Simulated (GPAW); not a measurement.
# Calculated records

```
As K ELNES/XANES of zinc-blende (GaAs)₁₋ₓ(AlAs)ₓ at x = 0.75 from DFT
1.0
     0.00000    5.65900    5.65900
     5.65900    0.00000    5.65900
     5.65900    5.65900    0.00000
Ga As Al
2 8 6
Direct
  0.99945 0.99852 0.99967
  0.99999 0.00062 0.49833
  0.12619 0.12486 0.12310
  0.12499 0.12517 0.62419
  0.12717 0.62330 0.12591
  0.12423 0.62480 0.62601
  0.62427 0.12472 0.12415
  0.62400 0.12332 0.62476
  0.62654 0.62369 0.12452
  0.62487 0.62395 0.62329
  0.00114 0.49967 0.00121
  0.99940 0.50023 0.50081
  0.50092 0.99834 0.99930
  0.50023 0.99837 0.49878
  0.50272 0.49983 0.99774
  0.49911 0.49830 0.49950
# method: X-ray absorption from dipole matrix elements to empty bands, plane-wave PAW LDA (and 2 further levels or steps)
# program: GPAW 26.7.0
# settings of one run: absorber element As, edge K, core hole XCH, cutoff 400 eV, 3×3×3 k-mesh, smearing width 0.04 eV, charge keyword -1 e, hole distance 8.003 Å, k mesh spectrum 4×4×4, empty bands 185, core width tabulated 2.14 eV
# cost: 6 runs, 15 min in all on 4 MPI ranks of Arm Neoverse V1, shared host (the runs of this entry)
# absorber and edge: As K, atom 6 of the ground-state input (counted from 1)
# surroundings: 2 Al at 2.45 Å, 1 Ga at 2.45 Å and 1 Al at 2.45 Å (tetrahedral)
# highest intensity below 24 eV: 4.4 eV above the zero, height 1.42
```

[Logs are printed without paths, hosts, clocks, repeated set-up lines and the standing remarks that a program may print on its own settings, such as how far it seeks lower states.]

[Hosts, paths, dates, database ids (printed as entryN), source tags and the programs' standing remarks are cut or masked in the printed files.]

[Lists of maxima count a maximum above −3 eV only where it reaches 4 % of the highest in the window and stands out from its surroundings by 2 % of it (1.5 % where it reaches 55 %); shoulders and weaker maxima are passed over, and of the rest the first, up to two pre-edge ones and the few strongest are named.]
